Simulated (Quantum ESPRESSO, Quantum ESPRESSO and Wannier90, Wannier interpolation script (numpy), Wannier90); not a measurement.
# 2H MoClBr monolayer: anisotropy of the anomalous Hall effect

The moments of 2H MoClBr monolayer are set along different axes. Does the Hall vector follow them, and does its size change?

Calculated with Quantum ESPRESSO and Wannier90; PBE with U = 1 eV on Mo, plane waves, spinors with spin–orbit coupling; Wannier interpolation.

This is a report of a sequence of runs, with most program output left out.

## 1. The structure

The cell holds 3 atoms: 1 Mo, 1 Cl and 1 Br. Its edges and angles: a = 3.376 Å, b = 3.376 Å, c = 16.430 Å, α = 90.0°, β = 90.0°, γ = 120.0°. own sheet built from covalent radii, 13 A of vacuum; start for a relaxation. Vacuum lies along c.

 

## 2. Coarse relaxation

The built sheet is only a guess, so atoms and in-plane cell are relaxed first, cheaply: no spin–orbit coupling and a coarse mesh. The height of the cell is held.

relax.in reads:

```
&control
  calculation = 'vc-relax', prefix = 'w', outdir = './tmp', pseudo_dir = './pseudo', forc_conv_thr = 2e-03, etot_conv_thr = 1e-5, nstep = 45
/
&system
  ibrav = 0, nat = 3, ntyp = 3
  ecutwfc = 72
  occupations = 'smearing', smearing = 'fd', degauss = 0.003675
  nspin = 2
  starting_magnetization(1) = 0.214
/
&electrons
  conv_thr = 1e-09, mixing_beta = 0.4, electron_maxstep = 100
/
&ions
/
&cell
  cell_dofree = '2Dxy', press_conv_thr = 2.0
/
CELL_PARAMETERS angstrom
 3.3761000000 0.0000000000 0.0000000000
 -1.6880500000 2.9237880000 0.0000000000
 0.0000000000 0.0000000000 16.4300000000
ATOMIC_SPECIES
 Mo 1.0 Mo.upf
 Cl 1.0 Cl.upf
 Br 1.0 Br.upf
ATOMIC_POSITIONS crystal
 Mo 0.0000000000 0.0000000000 0.5054251300
 Cl 0.3333333300 0.6666666700 0.6015584600
 Br 0.3333333300 0.6666666700 0.3930164100
K_POINTS automatic
 6 6 1 0 0 0
HUBBARD ortho-atomic
 U Mo-4d 1.0
```

Launch:

```sh
$ OMP_NUM_THREADS=1 mpirun -n 4 pw.x -nk 4 -in relax.in > relax.out
```

Run time: 4.8 min. Hardware: 4 MPI ranks of Arm Neoverse V1, shared host.

Over 11 geometries the lattice constant goes from 3.376 to 3.475 Å and the thickness between the outer atoms from 3.43 to 3.34 Å; the total force ends at 0.012 eV/Å.

## 3. Relaxation

A finer mesh and a tighter force limit carry the relaxation on; a new start also renews the basis for the changed cell.

relax.in reads:

```
&control
  calculation = 'vc-relax', prefix = 'w', outdir = './tmp', pseudo_dir = './pseudo', forc_conv_thr = 4e-04, etot_conv_thr = 1e-5, nstep = 45
/
&system
  ibrav = 0, nat = 3, ntyp = 3
  ecutwfc = 72
  occupations = 'smearing', smearing = 'fd', degauss = 0.003675
  nspin = 2
  starting_magnetization(1) = 0.214
/
&electrons
  conv_thr = 1e-09, mixing_beta = 0.4, electron_maxstep = 100
/
&ions
/
&cell
  cell_dofree = '2Dxy', press_conv_thr = 0.5
/
CELL_PARAMETERS angstrom
 3.4754245011 0.0000000000 0.0000000000
 -1.7377122505 3.0098059069 0.0000000000
 0.0000000000 0.0000000000 16.4300000000
ATOMIC_SPECIES
 Mo 1.0 Mo.upf
 Cl 1.0 Cl.upf
 Br 1.0 Br.upf
ATOMIC_POSITIONS crystal
 Mo -0.0000000000 -0.0000000000 0.5083709537
 Cl 0.3333333333 0.6666666667 0.5975058644
 Br 0.3333333333 0.6666666667 0.3941231819
K_POINTS automatic
 7 7 1 0 0 0
HUBBARD ortho-atomic
 U Mo-4d 1.0
```

The job ended after 2.1 min (4 MPI ranks; 8.3 min of CPU time).

Over 4 geometries the lattice constant goes from 3.475 to 3.477 Å and the thickness between the outer atoms from 3.34 to 3.34 Å; the total force ends at 0.012 eV/Å.

## 4. Self-consistent run, Quantum ESPRESSO

Without spin–orbit coupling the anomalous Hall conductivity of a collinear magnet vanishes, so the run uses two-component states. It also sets the energy scale for the windows of the Wannier step. With the coupling on, the direction of the moments lowers the symmetry and decides which components may be finite.

Starting order: parallel moments, majority spin along (0.00, 0.00, 1.00).

scf.in reads:

```
&control
  calculation = 'scf', prefix = 'w', outdir = './tmp', pseudo_dir = './pseudo'
/
&system
  ibrav = 0, nat = 3, ntyp = 3
  ecutwfc = 68
  occupations = 'smearing', smearing = 'fd', degauss = 0.003675
  nbnd = 39
  noncolin = .true., lspinorb = .true.
  starting_magnetization(1) = 0.214, angle1(1) = 0.0000, angle2(1) = 0.0000
/
&electrons
  conv_thr = 1e-09, mixing_beta = 0.4, mixing_mode = 'plain', electron_maxstep = 100
/
CELL_PARAMETERS angstrom
 3.47732989 0.00000000 0.00000000
 -1.73866495 3.01145602 0.00000000
 0.00000000 0.00000000 16.43000000
ATOMIC_SPECIES
 Mo 1.0 Mo.upf
 Cl 1.0 Cl.upf
 Br 1.0 Br.upf
ATOMIC_POSITIONS crystal
 Mo -0.00000000 -0.00000000 0.50857224
 Cl 0.33333333 0.66666667 0.59744964
 Br 0.33333333 0.66666667 0.39397811
K_POINTS automatic
 7 7 1 0 0 0
HUBBARD ortho-atomic
 U Mo-4d 1.0
```

Launch:

```sh
$ OMP_NUM_THREADS=1 mpirun -n 4 pw.x -nk 4 -in scf.in > scf.out
```

Elapsed: 1.9 min, on 4 MPI ranks.

This step gave:

- Fermi energy: 1.394 eV
- magnetization: 0, 0, 1.99 μB
- absolute magnetization: 2.06 μB

The run ends ferromagnetic, in the typed pattern.

## 5. Non-self-consistent run

This interface needs every point of a uniform mesh, without symmetry, and many empty states for the outer window.

nscf.in reads:

```
&control
  calculation = 'nscf', prefix = 'w', outdir = './tmp', pseudo_dir = './pseudo', verbosity = 'low'
/
&system
  ibrav = 0, nat = 3, ntyp = 3
  ecutwfc = 68
  occupations = 'smearing', smearing = 'fd', degauss = 0.003675
  nbnd = 102
  noncolin = .true., lspinorb = .true.
  starting_magnetization(1) = 0.214, angle1(1) = 0.0000, angle2(1) = 0.0000
  nosym = .true., noinv = .true.
/
&electrons
  conv_thr = 1e-09, mixing_beta = 0.4, mixing_mode = 'plain', electron_maxstep = 100, diago_full_acc = .true.
/
CELL_PARAMETERS angstrom
 3.47732989 0.00000000 0.00000000
 -1.73866495 3.01145602 0.00000000
 0.00000000 0.00000000 16.43000000
ATOMIC_SPECIES
 Mo 1.0 Mo.upf
 Cl 1.0 Cl.upf
 Br 1.0 Br.upf
ATOMIC_POSITIONS crystal
 Mo -0.00000000 -0.00000000 0.50857224
 Cl 0.33333333 0.66666667 0.59744964
 Br 0.33333333 0.66666667 0.39397811
K_POINTS crystal
25
 0.0000000000 0.0000000000 0.0000000000 0.04000000
 0.0000000000 0.2000000000 0.0000000000 0.04000000
 0.0000000000 0.4000000000 0.0000000000 0.04000000
 ... (the rest of the uniform mesh)
HUBBARD ortho-atomic
 U Mo-4d 1.0
```

Launch:

```sh
$ OMP_NUM_THREADS=1 mpirun -n 4 pw.x -nk 4 -in nscf.in > nscf.out
```

Run time: 9.4 min. Hardware: 4 MPI ranks; 38 min of CPU time.

## 6. Overlaps, projections and spin matrices

Overlaps between neighbouring points give spreads and the position operator; the spin matrices serve the spin current.

pw2wan.in reads:

```
&inputpp
  outdir = './tmp', prefix = 'w', seedname = 'w'
  write_mmn = .true., write_amn = .true., write_spn = .true., spn_formatted = .true.
/
```

Launch:

```sh
$ OMP_NUM_THREADS=1 mpirun -n 4 pw2wannier90.x -in pw2wan.in > pw2wannier90.out
```

Run time: 53 s. Hardware: 4 MPI ranks; 3.5 min of CPU time.

## 7. Wannier90

The subspace is chosen for smoothness across the zone with the frozen states kept; with no localisation steps the functions are the projections of the trial orbitals on that subspace.

w.win reads:

```
num_wann = 28
num_bands = 94
exclude_bands = 1-8
dis_win_max = 20.62
dis_froz_max = 3.29
dis_num_iter = 40
dis_conv_tol = 1e-7
dis_mix_ratio = 0.8
num_iter = 0
conv_tol = 1e-6
conv_window = 4
num_print_cycles = 50
guiding_centres = true
spinors = true
spn_formatted = true
write_u_matrices = true
begin projections
f=-0.000000,-0.000000,0.508572:s;d
f=0.333333,0.666667,0.597450:s;p
f=0.333333,0.666667,0.393978:s;p
end projections
begin unit_cell_cart
ang
 3.47732989 0.00000000 0.00000000
 -1.73866495 3.01145602 0.00000000
 0.00000000 0.00000000 16.43000000
end unit_cell_cart
begin atoms_frac
Mo -0.00000000 -0.00000000 0.50857224
Cl 0.33333333 0.66666667 0.59744964
Br 0.33333333 0.66666667 0.39397811
end atoms_frac
mp_grid = 5 5 1
begin kpoints
 0.0000000000 0.0000000000 0.0000000000
 0.0000000000 0.2000000000 0.0000000000
 0.0000000000 0.4000000000 0.0000000000
 ... (the rest of the uniform mesh)
end kpoints
```

Launch:

```sh
$ OMP_NUM_THREADS=1 mpirun -n 4 wannier90.x w > wannier90.out
```

Wannier90's subspace iteration was stopped at its cap, which is common practice; the check of the interpolation is the first test of the model.

This step gave:

```
gauge-invariant spread : 30.71 Å²
diagonal spread        : 0.1189 Å²
off-diagonal spread    : 9.776 Å²
total spread           : 40.60 Å²
```

Interpolated by postw90 (geninterp) along a path through the zone, the model misses the run's bands near the Fermi energy by 13 meV r.m.s. (62 meV at most).

## 8. Sums over the zone

The Berry curvature peaks sharply where spin–orbit coupling splits states near the Fermi energy, so the sum is repeated on finer meshes, and a temperature smooths the occupation step.

A script takes Wannier90's subspace and gauge as they are, with no iterations of its own, and reads the exact spin matrices. Pairs of states closer than 0.02 eV are damped in the spin and orbital sums (the key broadening serves the optics alone). Meshes are rounded to multiples of the Wannier mesh, and the results are averaged over the point group, which imposes its zeros and equalities. The cell holds 16.4 Å along the normal, vacuum included. Logs give S/cm of that cell; tables and results give the sheet's conductance, and components with a current or field along the normal have no meaning. The axis is that of the majority spin, which the programs print as a positive magnetization.

berry.in reads:

```
seed = w
model = wannier90
reduce_mesh = true
fermi_energy = 1.40037
temperature = 300
threads = 4
moments = -0.000 0.000 1.437  0.000 -0.000 0.006  0.000 -0.000 0.110
meshes = 55 55 1  115 115 1  175 175 1
outer_window = -16.98 20.62
frozen_window = -16.98 3.29
broadening = 0.05
plane = -0.5 -0.5 -0.0  1 0 0  0 1 0
plane_points = 61
filled_bands = 20
```

Launch:

```sh
$ python berry.py berry.in
```

Wall time 9.1 s (4 threads); peak memory 0.19 GiB.

The coarse mesh showed a gap, so the Fermi energy was left as typed; on the dense mesh the bands cross it and the electron count is off, so these sums are not taken as properties.

Numbers from this step:

- least singular value of the projections: 0.2098
- miss along the path near the Fermi energy, r.m.s.: 0.0133 eV
- miss along the path near the Fermi energy, largest: 0.0624 eV

## 9. Self-consistent run, Quantum ESPRESSO

The moments are set along another axis, and the chain is run anew.

Starting order: parallel moments, majority spin along (1.00, 0.00, 0.00).

Edit scf.in of step 4 so:

```diff
@@ -9,3 +9,3 @@
   noncolin = .true., lspinorb = .true.
-  starting_magnetization(1) = 0.214, angle1(1) = 0.0000, angle2(1) = 0.0000
+  starting_magnetization(1) = 0.214, angle1(1) = 90.0000, angle2(1) = 0.0000
 /
```

Launch:

```sh
$ OMP_NUM_THREADS=1 mpirun -n 4 pw.x -nk 4 -in scf.in > scf.out
```

It took 4.3 min on 4 MPI ranks; 17 min of CPU time.

Numbers from this step:

- Fermi energy: 1.382 eV
- magnetization: 1.99, 0, 0 μB
- absolute magnetization: 2.06 μB

The run ends ferromagnetic, in the typed pattern.

## 10. Wannier90

Wannier90 is run for this member, with no localisation steps.

w.win is that of step 7.

Launch:

```sh
$ OMP_NUM_THREADS=1 mpirun -n 4 wannier90.x w > wannier90.out
```

Wannier90's subspace iteration was stopped at its cap, which is common practice; the check of the interpolation is the first test of the model.

This step gave:

| Property | Result |
| --- | --- |
| gauge-invariant spread | 30.71 Å² |
| diagonal spread | 0.09413 Å² |
| off-diagonal spread | 9.819 Å² |
| total spread | 40.62 Å² |

Interpolated by postw90 (geninterp) along a path through the zone, the model misses the run's bands near the Fermi energy by 12 meV r.m.s. (46 meV at most).

## 11. Interpolation on dense meshes

The same sums are made on Wannier90's model.

berry.in reads:

```
seed = w
model = wannier90
reduce_mesh = true
fermi_energy = 1.37652
temperature = 300
threads = 4
moments = 1.435 0.000 0.000  0.006 0.000 0.000  0.110 -0.000 -0.000
meshes = 55 55 1  115 115 1  175 175 1
outer_window = -16.98 20.62
frozen_window = -16.98 3.29
broadening = 0.05
plane = -0.5 -0.5 -0.0  1 0 0  0 1 0
plane_points = 61
filled_bands = 20
```

Launch:

```sh
$ python berry.py berry.in
```

The job ended after 15 s (4 threads; peak memory 0.19 GiB; 47 s of CPU time).

The coarse mesh showed a gap, so the Fermi energy was left as typed; on the dense mesh the bands cross it and the electron count is off, so these sums are not taken as properties.

This step gave:

- least singular value of the projections: 0.2099
- miss along the path near the Fermi energy, r.m.s.: 0.0121 eV
- miss along the path near the Fermi energy, largest: 0.0464 eV

## 12. Results

| Item | Value |
| --- | --- |
| comparison | none obtained |

Fewer than two runs gave values that stand (spin along (0.00, 0.00, 1.00): the electron count at the typed Fermi energy is off and spin along (1.00, 0.00, 0.00): the electron count at the typed Fermi energy is off), so the series gives no comparison.

[Logs and program files are shortened in this print: banners, set-up blocks, solver, clock and traceback lines can be left out without a mark of their own.]

[Logs are printed without paths, hosts, clocks, repeated set-up lines and the standing remarks that a program may print on its own settings, such as how far it seeks lower states.]

[Hosts, paths, dates, database ids (printed as entryN), source tags and the programs' standing remarks are cut or masked in the printed files.]

[Where a cell is said to come from a database of computed structures, the database is the Materials Project.]

[Lattice constants of own cells that a recipe calls measured were typed without a cited source.]

[This study's Quantum ESPRESSO runs used version 7.5.]
